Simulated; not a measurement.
# N on W(100): change of the work function, part 4 of 5

Wanted: Δφ(θ) for N/W(100), starting from the hollow site.

Plane-wave DFT, PBE, built-in PAW (the session's first sound run).

So far, work function, upper face (eV): step 2 (the clean slab) 4.14; step 3 (46 atoms, coverage 0.111 ML, cell 3x3) 4.13; step 4 (21 atoms, coverage 0.25 ML, cell 2x2) 4.04.

## (5) Adsorbate added, k-mesh 5×5×1, coverage 0.5 ML

System of this step: W10N (N/W(100)). The cell holds 22 atoms: 20 W and 2 N. Its edges and angles: a = 6.320 Å, b = 6.320 Å, c = 24.886 Å, α = 90.0°, β = 90.0°, γ = 90.0°. Vacuum lies along c.

Another coverage, to see how the dipoles act on each other as their distance changes.

Contents of input.yaml:

```yaml
crystal:
  lattice:
    - [6.32, 0.0, 0.0]
    - [0.0, 6.32, 0.0]
    - [0.0, 0.0, 24.886267364]
  atoms:
    - { symbol: W, position: [0.0, 0.0, 0.3616452346] }
    - { symbol: W, position: [0.25, 0.25, 0.4251340647] }
    - { symbol: W, position: [0.0, 0.0, 0.488499913] }
    - { symbol: W, position: [0.25, 0.25, 0.554531112] }
    - { symbol: W, position: [0.0, 0.0, 0.6118188984] }
    - { symbol: W, position: [0.0, 0.5, 0.3616452346] }
    - { symbol: W, position: [0.25, 0.75, 0.4251340647] }
    - { symbol: W, position: [0.0, 0.5, 0.488499913] }
    - { symbol: W, position: [0.25, 0.75, 0.554531112] }
    - { symbol: W, position: [0.0, 0.5, 0.6118188984] }
    - { symbol: W, position: [0.5, 0.0, 0.3616452346] }
    - { symbol: W, position: [0.75, 0.25, 0.4251340647] }
    - { symbol: W, position: [0.5, 0.0, 0.488499913] }
    - { symbol: W, position: [0.75, 0.25, 0.554531112] }
    - { symbol: W, position: [0.5, 0.0, 0.6118188984] }
    - { symbol: W, position: [0.5, 0.5, 0.3616452346] }
    - { symbol: W, position: [0.75, 0.75, 0.4251340647] }
    - { symbol: W, position: [0.5, 0.5, 0.488499913] }
    - { symbol: W, position: [0.75, 0.75, 0.554531112] }
    - { symbol: W, position: [0.5, 0.5, 0.6118188984] }
    - { symbol: "N", position: [0.25, 0.25, 0.6383547654] }
    - { symbol: "N", position: [0.75, 0.75, 0.6383547654] }
kpoints:
  mp_grid: { grid: [5, 5, 1] }
hamiltonian:
  xc: pbe
scf:
  occupations: { method: fermi_dirac, width: 0.1 }
  convergence: { dr2_threshold: 1.0e-08 }
efield:
  axis: 3
  dipole_correction: true
  ramp_position: 0.97
  ramp_width: 0.06
relax:
  f_tol: 0.02
  max_steps: 60
  constraints: [{ sites: [0, 1, 5, 6, 10, 11, 15, 16] }]
output:
  bader: true
  dos: { projected: true, e_range: [-8, 4] }
  write_potential: true
  write_density: true
  volumetric_format: npy
```

The run is started by

```bash
> dft run input.yaml --threads 4 --pin off --max-ram 12288MiB --backend cpu --events-out ev --progress --plain --runs-dir out
```

Numbers of over 12 decimals in the logs are rounded to 6 here.

The log of the run:

```text
[...]
Crystal: 22 atoms, lattice volume = 994.017 Å³
Basis set: ecut = 420 eV, 19471 PW (Γ), exchange–correlation on 90×90×360 points (8 copies of the dense FFT grid, shifted against one another)
Bands: 174, of which v1, the nominal top of the filled ones, is band 145 counted from 1 (144 counted from 0)
Symmetry: 16 space group operations
[...]
2      W      0.0579     0.0000
     3      W      0.2688     0.0004
     4      W      0.4920     0.0011
     5      W     -0.0898     0.0000
     6      W      0.0727     0.0000
     7      W      0.0578     0.0000
[...]
18      W      0.2687     0.0004
    19      W      0.4919     0.0011
    20      N     -1.5053     0.0026
    21      N     -1.5053     0.0026
  estimated error of the sums over rays = 8.5e-4 e
[key lines of the parts left out:]
SCF converged after 8 iterations
Free energy (F): -208449.060339 eV
Fermi energy:    4.894202 eV
Dipole field:    D = 0.033259 V/Å  (p = 0.182702 e·Å, saw-weighted, corrected)
Work function:   Φ+ = 3.4352 eV   Φ− = 4.2628 eV
```

It took 5.7 min on 4 threads of Arm Neoverse V1, shared host; peak memory 3.7 GiB; 23 min of CPU time.

Relaxation path:

```
step  energy less that of the first step (eV)  largest force component (eV/Å)
   1                                   0.0000                          4.1460
   2                                  -0.7432                          2.0527
   3                                  -1.0582                          0.1627
   4                                  -1.0624                          0.0510
   5                                  -1.0628                          0.0051
```

The run keeps the 16 symmetry operations that it works with, so distortions that break them were not tested.

The atoms that moved most (Å):

```
atom     dx     dy      dz  length
  W5  0.000  0.000   0.141   0.141
 W10  0.000  0.000   0.141   0.141
 W15  0.000  0.000   0.141   0.141
 W20  0.000  0.000   0.141   0.141
 W19  0.000  0.000  -0.106   0.106
  W4  0.000  0.000  -0.106   0.106
 N21  0.000  0.000  -0.076   0.076
 N22  0.000  0.000  -0.076   0.076
```

The relaxed structure:

```cif
data_structure
_symmetry_space_group_name_H-M 'P 1'
_symmetry_Int_Tables_number 1
_cell_length_a 6.3200
_cell_length_b 6.3200
_cell_length_c 24.8863
_cell_angle_alpha 90.000
_cell_angle_beta 90.000
_cell_angle_gamma 90.000
_cell_volume 994.02
loop_
_atom_site_label
_atom_site_type_symbol
_atom_site_fract_x
_atom_site_fract_y
_atom_site_fract_z
_atom_site_occupancy
W1 W 0.00000 0.00000 0.36165 1
W2 W 0.25000 0.25000 0.42513 1
W3 W 0.00000 0.00000 0.48885 1
W4 W 0.25000 0.25000 0.55028 1
W5 W 0.00000 0.00000 0.61747 1
W6 W 0.00000 0.50000 0.36165 1
W7 W 0.25000 0.75000 0.42513 1
W8 W 0.00000 0.50000 0.48885 1
W9 W 0.25000 0.75000 0.55640 1
W10 W 0.00000 0.50000 0.61747 1
W11 W 0.50000 0.00000 0.36165 1
W12 W 0.75000 0.25000 0.42513 1
W13 W 0.50000 0.00000 0.48885 1
W14 W 0.75000 0.25000 0.55640 1
W15 W 0.50000 0.00000 0.61747 1
W16 W 0.50000 0.50000 0.36165 1
W17 W 0.75000 0.75000 0.42513 1
W18 W 0.50000 0.50000 0.48885 1
W19 W 0.75000 0.75000 0.55028 1
W20 W 0.50000 0.50000 0.61747 1
N21 N 0.25000 0.25000 0.63529 1
N22 N 0.75000 0.75000 0.63529 1
```

The relaxation took 5 steps and lowered the energy by 1.1 eV; the largest force on the free atoms ends at 0.0051 eV/Å.

The covered face has 3.44 eV, -0.71 eV against the clean one; the bare back face has moved by +0.01 eV, a measure of how thin the slab is.

## (6) The covered slab, k-mesh 10×10×1, coverage 1 ML

System of this step: W5N (N/W(100)). The cell holds 6 atoms: 5 W and 1 N. Its edges and angles: a = 3.160 Å, b = 3.160 Å, c = 24.886 Å, α = 90.0°, β = 90.0°, γ = 90.0°. Vacuum lies along c.

Another coverage, to see how the dipoles act on each other as their distance changes.

input.yaml, the sections that differ from step 5:

```yaml
crystal:
  lattice:
    - [3.16, 0.0, 0.0]
    - [0.0, 3.16, 0.0]
    - [0.0, 0.0, 24.886267364]
  atoms:
    - { symbol: W, position: [0.0, 0.0, 0.3616452346] }
    - { symbol: W, position: [0.5, 0.5, 0.4251340647] }
    - { symbol: W, position: [0.0, 0.0, 0.488499913] }
    - { symbol: W, position: [0.5, 0.5, 0.554531112] }
    - { symbol: W, position: [0.0, 0.0, 0.6118188984] }
    - { symbol: "N", position: [0.5, 0.5, 0.6383547654] }
kpoints:
  mp_grid: { grid: [10, 10, 1] }
relax:
  f_tol: 0.02
  max_steps: 60
  constraints: [{ sites: [0, 1] }]
output:
  bader: true
  write_potential: true
  write_density: true
  volumetric_format: npy
# hamiltonian, scf, efield: as in step 5
```

The log of the run:

```text
[...]
Crystal: 6 atoms, lattice volume = 248.504 Å³
Basis set: ecut = 420 eV, 4899 PW (Γ), exchange–correlation on 48×48×360 points (8 copies of the dense FFT grid, shifted against one another)
Bands: 45, of which v1, the nominal top of the filled ones, is band 38 counted from 1 (37 counted from 0)
Symmetry: 8 space group operations
[...]
- { symbol: W, position: [0, 0.0, 0.623991] }
    - { symbol: N, position: [0.500000, 0.500000, 0.637464] }
--- Bader charges: 6 sites ---
  site symbol  charge [e]  shift [e]
     0      W     -0.0964     0.0000
     1      W      0.0949     0.0000
     2      W      0.0536     0.0000
     3      W      0.3194     0.0003
     4      W      1.1353     0.0022
     5      N     -1.5068     0.0025
  estimated error of the sums over rays = 6.4e-4 e
[key lines of the parts left out:]
SCF converged after 7 iterations
Free energy (F): -52304.634422 eV
Fermi energy:    5.099081 eV
Dipole field:    D = 0.025719 V/Å  (p = 0.035320 e·Å, saw-weighted, corrected)
Work function:   Φ+ = 3.5539 eV   Φ− = 4.1939 eV
```

Wall time 60 s (4 threads); peak memory 0.62 GiB.

Step by step:

| step | energy less that of the first step (eV) | largest force component (eV/Å) |
| --- | --- | --- |
| 1 | 0.0000 | 4.2947 |
| 2 | -0.5815 | 1.0581 |
| 3 | -0.6118 | 0.4246 |
| 4 | -0.6285 | 0.1035 |
| 5 | -0.6294 | 0.0294 |
| 6 | -0.6294 | 0.0064 |

Forces are held to the 8 operations that the run works with; a distortion that breaks them can't arise in this run.

The atoms that moved most (Å):

```
atom     dx     dy      dz  length
  W5  0.000  0.000   0.303   0.303
  W4  0.000  0.000  -0.040   0.040
  W3  0.000  0.000   0.031   0.031
  N6  0.000  0.000  -0.022   0.022
```

The relaxed structure:

```xyz
6
Lattice="3.1600 0.0000 0.0000 0.0000 3.1600 0.0000 0.0000 0.0000 24.8863" Properties=species:S:1:pos:R:3
W     0.0000    0.0000    9.0000
W     1.5800    1.5800   10.5800
W     0.0000    0.0000   12.1883
W     1.5800    1.5800   13.7604
W     0.0000    0.0000   15.5288
N     1.5800    1.5800   15.8641
```

Running mean over 1.58 Å of the planar mean; the ramp of the sawtooth is left out. Table of electron's electrostatic potential energy less the Fermi level by z:

z (Å), electron's electrostatic potential energy less the Fermi level (eV) and a bar from the least value:
```
        4        4.2 ##############################
        5        4.2 ##############################
        6        4.1 ##############################
        7        3.4 #############################
        8       -2.6 ###################
        9      -11.2 ####
       10      -12.3 ##
       11      -12.4 ##
       12      -12.5 ##
       13      -12.8 #
       14      -11.9 ###
       15      -13.6 
       16      -13.5 
       17        0.3 #######################
       18        3.3 #############################
       19        3.5 #############################
       20        3.6 #############################
       21        3.6 #############################
```

The relaxation took 6 steps and lowered the energy by 0.63 eV; the largest force on the free atoms ends at 0.0064 eV/Å.

The covered face has 3.55 eV, -0.59 eV against the clean one; the bare back face has moved by -0.06 eV, a measure of how thin the slab is.

## (7) Work function against coverage

This step: plane-wave DFT, PBE, built-in PAW; work function against coverage.

The runs are now put side by side.

This step gave:

```yaml
work_function_of_the_clean_face: 4.140 eV
largest_change_of_the_work_function: -0.7050 eV
```

Work function of the covered face against coverage:

| coverage (adsorbates/nm²) | work function of the covered face (eV) |
| --- | --- |
| 0.00 | 4.14 |
| 1.11 | 4.13 |
| 2.50 | 4.04 |
| 5.01 | 3.44 |
| 10.01 | 3.55 |

The dipole per adsorbate comes from the change of the cell's dipole. Coverage, by row:

```
coverage (1/nm²)  coverage (ML)  work function (eV)  change (eV)  dipole per adsorbate, positive end outwards (debye)  mean height of the added atoms over the highest substrate atom (Å)
           1.113         0.1111                4.13     -0.01065                                                 0.01                                                              0.5154
           2.504           0.25               4.042     -0.09785                                                0.104                                                              0.5472
           5.007            0.5               3.435       -0.705                                                0.381                                                              0.4434
           10.01              1               3.554      -0.5863                                                0.141                                                              0.3353
```

## (8) The 0.25 ML cell at another level of theory, cutoff 420 eV, functional RPBE

This step: plane-wave DFT, RPBE, built-in PAW.

System of this step: W20N (N/W(100)). The cell holds 21 atoms: 20 W and 1 N. Cell: a = 6.320 Å, b = 6.320 Å, c = 24.886 Å, α = 90.0°, β = 90.0°, γ = 90.0°. Vacuum lies along c.

The geometry is kept and the functional is RPBE.

Contents of input.yaml:

```yaml
crystal:
  lattice:
    - [6.32, 0.0, 0.0]
    - [0.0, 6.32, 0.0]
    - [0.0, 0.0, 24.886267364]
  atoms:
    - { symbol: W, position: [0.0, 0.0, 0.3616452346] }
    - { symbol: W, position: [0.25, 0.25, 0.4251340647] }
    - { symbol: W, position: [-0.0029577032, -0.0029577032, 0.4888534736] }
    - { symbol: W, position: [0.25, 0.25, 0.5486953812] }
    - { symbol: W, position: [0.0118960875, 0.0118960875, 0.6140738824] }
    - { symbol: W, position: [0.0, 0.5, 0.3616452346] }
    - { symbol: W, position: [0.25, 0.75, 0.4251340647] }
    - { symbol: W, position: [-0.0029577032, 0.5029577032, 0.4888534736] }
    - { symbol: W, position: [0.25, 0.75, 0.5553374259] }
    - { symbol: W, position: [0.0118960875, 0.4881039125, 0.6140738824] }
    - { symbol: W, position: [0.5, 0.0, 0.3616452346] }
    - { symbol: W, position: [0.75, 0.25, 0.4251340647] }
    - { symbol: W, position: [0.5029577032, -0.0029577032, 0.4888534736] }
    - { symbol: W, position: [0.75, 0.25, 0.5553374259] }
    - { symbol: W, position: [0.4881039125, 0.0118960875, 0.6140738824] }
    - { symbol: W, position: [0.5, 0.5, 0.3616452346] }
    - { symbol: W, position: [0.75, 0.75, 0.4251340647] }
    - { symbol: W, position: [0.5029577032, 0.5029577032, 0.4888534736] }
    - { symbol: W, position: [0.75, 0.75, 0.5560382002] }
    - { symbol: W, position: [0.4881039125, 0.4881039125, 0.6140738824] }
    - { symbol: "N", position: [0.25, 0.25, 0.6360637442] }
kpoints:
  mp_grid: { grid: [5, 5, 1] }
hamiltonian:
  xc: rpbe
scf:
  occupations: { method: fermi_dirac, width: 0.1 }
  convergence: { dr2_threshold: 1.0e-08 }
efield:
  axis: 3
  dipole_correction: true
  ramp_position: 0.97
  ramp_width: 0.06
output:
  write_potential: true
  write_density: true
  volumetric_format: npy
```

The log of the run:

```text
[...]
Crystal: 21 atoms, lattice volume = 994.017 Å³
Basis set: ecut = 420 eV, 19471 PW (Γ)
Bands: 171, of which v1, the nominal top of the filled ones, is band 143 counted from 1 (142 counted from 0)
Symmetry: 8 space group operations
[...]
k-points: 6 of 25
[...]
SCF iter   1: F=—  HF=-208319.830063 eV  |F-HF|=—  |Δ(HF+E_count)|=         —  Δρ=5.95e-3  dr2=7.92e-1  ethr=1.77e-3  p=0.014 e·Å  D=2.53e-3 V/Å  ΔV_dip=-0.06 eV  dr2_dipole=1.77e-2  V_vac-E_F(+/−)=4.14/4.21 eV  ⟨swp⟩=10.7  Hψ=5350  notcnv=0
[...]
SCF iter  11: F=-208319.752446 eV  HF=-208319.752446 eV  |F-HF|=1.22e-9  |Δ(HF+E_count)|=   6.49e-9  Δρ=2.60e-7  dr2=1.70e-9  ethr=3.51e-12  p=0.047 e·Å  D=8.65e-3 V/Å  ΔV_dip=-0.22 eV  dr2_dipole=1.25e-10  V_vac-E_F(+/−)=3.88/4.10 eV  ⟨swp⟩=7.5  Hψ=2621  notcnv=0
SCF 1 converged in 11 iterations: F = -208319.752446 eV  dr2 = 1.70e-9
[...]
SCF converged after 11 iterations
Free energy (F): -208319.752446 eV
[...]
Internal energy: -208319.080125 eV  (E = F + TS)
E sigma→0 (E₀):  -208319.416286 eV
Entropy (-TS):   -0.672320 eV (-32.015 meV/atom)
Fermi energy:    4.696184 eV
Dipole field:    D = 0.008639 V/Å  (p = 0.047458 e·Å, saw-weighted, corrected)
Work function:   Φ+ = 3.8808 eV   Φ− = 4.0958 eV
[...]
--- Band table (eV; the first three rows and the last of 6) ---
  k-point 0: bands = [... 139 lower, 4.5251, 4.7042, 4.7042, 4.7269, 4.8259, 4.9851, 4.9851, 5.3275, ... 24 higher]
  k-point 1: bands = [... 139 lower, 4.4839, 4.6209, 4.7305, 4.8102, 4.8451, 5.0545, 5.0549, 5.2760, ... 24 higher]
  k-point 2: bands = [... 139 lower, 4.1351, 4.6315, 4.7388, 4.9236, 5.0707, 5.0996, 5.1331, 5.2610, ... 24 higher]
  k-point 5: bands = [... 139 lower, 4.3623, 4.4460, 4.4543, 4.5118, 4.5311, 4.6129, 4.7399, 4.7498, ... 24 higher]
```

Run time: 72 s. Hardware: 4 threads; peak memory 3.5 GiB; 4.7 min of CPU time.

Reading the cycles: dr2 is the Hartree energy of the density residual (eV), the measure of convergence; HF is the Harris–Foulkes estimate of the energy, which meets the free energy F at convergence.

This step gave:

```yaml
energy_at_zero_smearing: -208319.4163 eV
work_function_upper_face: 3.881 eV
work_function_lower_face: 4.096 eV
dipole_along_the_normal: 0.04746 e·Å
step_between_the_vacuum_levels: -0.2150 eV
```

The work function comes to 3.88 eV, -0.16 eV from the first level.

## (9) The 0.25 ML cell at another level of theory, cutoff 420 eV, functional LDA

This step: plane-wave DFT, LDA, built-in PAW.

The geometry is kept and the functional is LDA.

Edit input.yaml of step 8 so:

```diff
@@ -30,3 +30,3 @@
 hamiltonian:
-  xc: rpbe
+  xc: lda
 scf:
```

The log of the run:

```text
[...]
Crystal: 21 atoms, lattice volume = 994.017 Å³
Basis set: ecut = 420 eV, 19471 PW (Γ)
Bands: 171, of which v1, the nominal top of the filled ones, is band 143 counted from 1 (142 counted from 0)
Symmetry: 8 space group operations
[...]
k-points: 6 of 25
[...]
SCF iter   1: F=—  HF=-202950.700220 eV  |F-HF|=—  |Δ(HF+E_count)|=         —  Δρ=7.34e-3  dr2=9.77e-1  ethr=1.77e-3  p=0.014 e·Å  D=2.53e-3 V/Å  ΔV_dip=-0.06 eV  dr2_dipole=1.59e-3  V_vac-E_F(+/−)=4.61/4.67 eV  ⟨swp⟩=10.7  Hψ=5383  notcnv=0
[...]
SCF iter  11: F=-202950.539834 eV  HF=-202950.539834 eV  |F-HF|=9.31e-10  |Δ(HF+E_count)|=  2.91e-10  Δρ=3.37e-7  dr2=2.21e-9  ethr=3.51e-12  p=0.037 e·Å  D=6.65e-3 V/Å  ΔV_dip=-0.17 eV  dr2_dipole=1.35e-10  V_vac-E_F(+/−)=4.37/4.54 eV  ⟨swp⟩=6.3  Hψ=2851  notcnv=0
SCF 1 converged in 11 iterations: F = -202950.539834 eV  dr2 = 2.21e-9
[...]
SCF converged after 11 iterations
Free energy (F): -202950.539834 eV
[...]
Internal energy: -202949.867218 eV  (E = F + TS)
E sigma→0 (E₀):  -202950.203526 eV
Entropy (-TS):   -0.672616 eV (-32.029 meV/atom)
Fermi energy:    4.237359 eV
Dipole field:    D = 0.006645 V/Å  (p = 0.036503 e·Å, saw-weighted, corrected)
Work function:   Φ+ = 4.3717 eV   Φ− = 4.5370 eV
[...]
--- Band table (eV; the first three rows and the last of 6) ---
  k-point 0: bands = [... 139 lower, 4.0589, 4.2550, 4.2550, 4.2939, 4.3396, 4.5438, 4.5438, 4.9556, ... 24 higher]
  k-point 1: bands = [... 139 lower, 4.0541, 4.1404, 4.2930, 4.3831, 4.3902, 4.5864, 4.6102, 4.7971, ... 24 higher]
  k-point 2: bands = [... 139 lower, 3.7341, 4.1650, 4.2739, 4.4742, 4.6083, 4.6201, 4.6711, 4.7777, ... 24 higher]
  k-point 5: bands = [... 139 lower, 3.9017, 3.9813, 3.9893, 4.0467, 4.0703, 4.1486, 4.2760, 4.2855, ... 24 higher]
```

It took 68 s on 4 threads; peak memory 3.4 GiB; 4.5 min of CPU time.

This step gave:

```yaml
energy_at_zero_smearing: -202950.2035 eV
work_function_upper_face: 4.372 eV
work_function_lower_face: 4.537 eV
dipole_along_the_normal: 0.03650 e·Å
step_between_the_vacuum_levels: -0.1654 eV
```

The work function comes to 4.37 eV, +0.33 eV from the first level.

## (10) The 0.25 ML cell at another level of theory, cutoff 420 eV, functional revpbe

This step: plane-wave DFT, revPBE, built-in PAW.

The geometry is kept and the functional is revPBE.

Edit input.yaml of step 9 so:

```diff
@@ -30,3 +30,3 @@
 hamiltonian:
-  xc: lda
+  xc: revpbe
 scf:
```

The log of the run:

```text
[...]
Crystal: 21 atoms, lattice volume = 994.017 Å³
Basis set: ecut = 420 eV, 19471 PW (Γ)
Bands: 171, of which v1, the nominal top of the filled ones, is band 143 counted from 1 (142 counted from 0)
Symmetry: 8 space group operations
[...]
k-points: 6 of 25
[...]
k-point 0: bands = [... 139 lower, 4.5030, 4.6827, 4.6827, 4.7053, 4.8020, 4.9634, 4.9634, 5.3103, ... 24 higher]
  k-point 1: bands = [... 139 lower, 4.4625, 4.5970, 4.7090, 4.7895, 4.8226, 5.0317, 5.0327, 5.2524, ... 24 higher]
  k-point 2: bands = [... 139 lower, 4.1156, 4.6083, 4.7157, 4.9017, 5.0482, 5.0758, 5.1102, 5.2366, ... 24 higher]
  k-point 5: bands = [... 139 lower, 4.3392, 4.4226, 4.4309, 4.4884, 4.5079, 4.5894, 4.7165, 4.7269, ... 24 higher]
[key lines of the parts left out:]
SCF converged after 11 iterations
Free energy (F): -208245.720371 eV
Fermi energy:    4.673390 eV
Dipole field:    D = 0.008784 V/Å  (p = 0.048254 e·Å, saw-weighted, corrected)
Work function:   Φ+ = 3.8978 eV   Φ− = 4.1164 eV
```

Elapsed: 70 s, on 4 threads; peak memory 3.5 GiB.

The work function comes to 3.90 eV, -0.14 eV from the first level.

## (11) The 0.25 ML cell at another level of theory, cutoff 1320 eV, functional PBE

This step: plane-wave DFT, PBE, JTH PAW.

The geometry is kept and the functional is PBE; other changes against the main runs: JTH PAW files and cutoff 420 → 1320.

Edit input.yaml of step 10 so:

```diff
@@ -30,3 +30,4 @@
 hamiltonian:
-  xc: revpbe
+  xc: pbe
+  pseudopotentials: { kind: paw, source: jth }
 scf:
```

The log of the run:

```text
[...]
k-point 0: bands = [... 139 lower, 4.1072, 4.3021, 4.3021, 4.3264, 4.4206, 4.5829, 4.5829, 4.9331, ... 24 higher]
  k-point 1: bands = [... 139 lower, 4.0827, 4.2051, 4.3276, 4.4059, 4.4423, 4.6494, 4.6511, 4.8653, ... 24 higher]
  k-point 2: bands = [... 139 lower, 3.7388, 4.2254, 4.3327, 4.5159, 4.6676, 4.6867, 4.7239, 4.8495, ... 24 higher]
  k-point 5: bands = [... 139 lower, 3.9552, 4.0386, 4.0474, 4.1055, 4.1240, 4.2050, 4.3325, 4.3447, ... 24 higher]
[key lines of the parts left out:]
SCF converged after 14 iterations
Free energy (F): -207240.279214 eV
Fermi energy:    4.289865 eV
Dipole field:    D = 0.008420 V/Å  (p = 0.046254 e·Å, saw-weighted, corrected)
Work function:   Φ+ = 4.0433 eV   Φ− = 4.2528 eV
```

Wall time 7.4 min (4 threads); peak memory 10 GiB; 29 min of CPU time.

The work function comes to 4.04 eV, +0.00 eV from the first level.

(Part 4 of 5 ends here.)

[Logs are printed without paths, hosts, clocks, repeated set-up lines and the standing remarks that a program may print on its own settings, such as how far it seeks lower states.]

[Hosts, paths, dates, database ids (printed as entryN), source tags and the programs' standing remarks are cut or masked in the printed files.]

[Maps of the electrostatic potential energy from the program leave out the sawtooth potential of an applied field or a dipole correction, so their vacuum need not be flat; planar profiles and work functions include it.]
